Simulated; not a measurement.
Records of electronic-structure calculations.

## Is ZrBPd in the AlB2 type a stable metal?

It takes space group P-6m2 (No. 187, hexagonal). Conventional cell: a = 3.881 Å, b = 3.881 Å, c = 3.263 Å, α = 90.00°, β = 90.00°, γ = 120.00°. Nearest to Zr lie 6 B at 2.77 Å and 6 Pd at 2.77 Å. Nearest to B lie 3 Pd at 2.24 Å and 6 Zr at 2.77 Å. Pd has 3 B at 2.24 Å and 6 Zr at 2.77 Å nearest. Farther neighbours are not listed.

```xyz
3
Lattice="3.8810 0.0000 0.0000 -1.9405 3.3611 0.0000 0.0000 0.0000 3.2626" Properties=species:S:1:pos:R:3 pbc="T T T"
Zr    0.0000    0.0000    0.0000
B     0.0000    2.2407    1.6313
Pd    1.9405    1.1204    1.6313
```

| Property | Result |
| --- | --- |
| method | DFT PBEsol, scalar-relativistic, plane waves, PAW; PAW set soft_1 |
| program | unnamed code |
| settings of one run | cutoff 420 eV, 6×6×8 k-mesh, Methfessel-Paxton occupations, smearing width 0.2 eV, 3×3×2 q-mesh, PAW set soft 1 |
| cost | 6 runs, 2.9 min in all on 4 threads of Intel Xeon Platinum 8488C (Sapphire Rapids), shared host (the runs of this entry) |
| notes | The structure was built from a prototype and need not be the compound’s stable phase. The program’s warnings: vibrations at or below zero. The structure is a hand-built model. The structure was built by hand as an ordered model, and its stability against other phases was not tested. |
| phonon run of the rows without a label of their own | PBEsol, q 3×3×2, k 6×6×8 |
| softest mode on the q mesh | -332 cm⁻¹ at q = (0, 0, 0.5) |
| highest frequency, solved or plainly interpolated | 500 cm⁻¹ |

The lattice is dynamically unstable at this level: a mode at q = (0, 0, 0.5) is imaginary, 332i cm⁻¹, so no harmonic coupling constant or resistivity is defined for this structure. These meshes are coarse, and single modes of a metal can move by tens of cm⁻¹ with the k mesh. The phonon runs are not spin-polarised.

[Logs are printed without paths, hosts, clocks, repeated set-up lines and the standing remarks that a program may print on its own settings, such as how far it seeks lower states.]

[Hosts, paths, dates, database ids (printed as entryN), source tags and the programs' standing remarks are cut or masked in the printed files.]
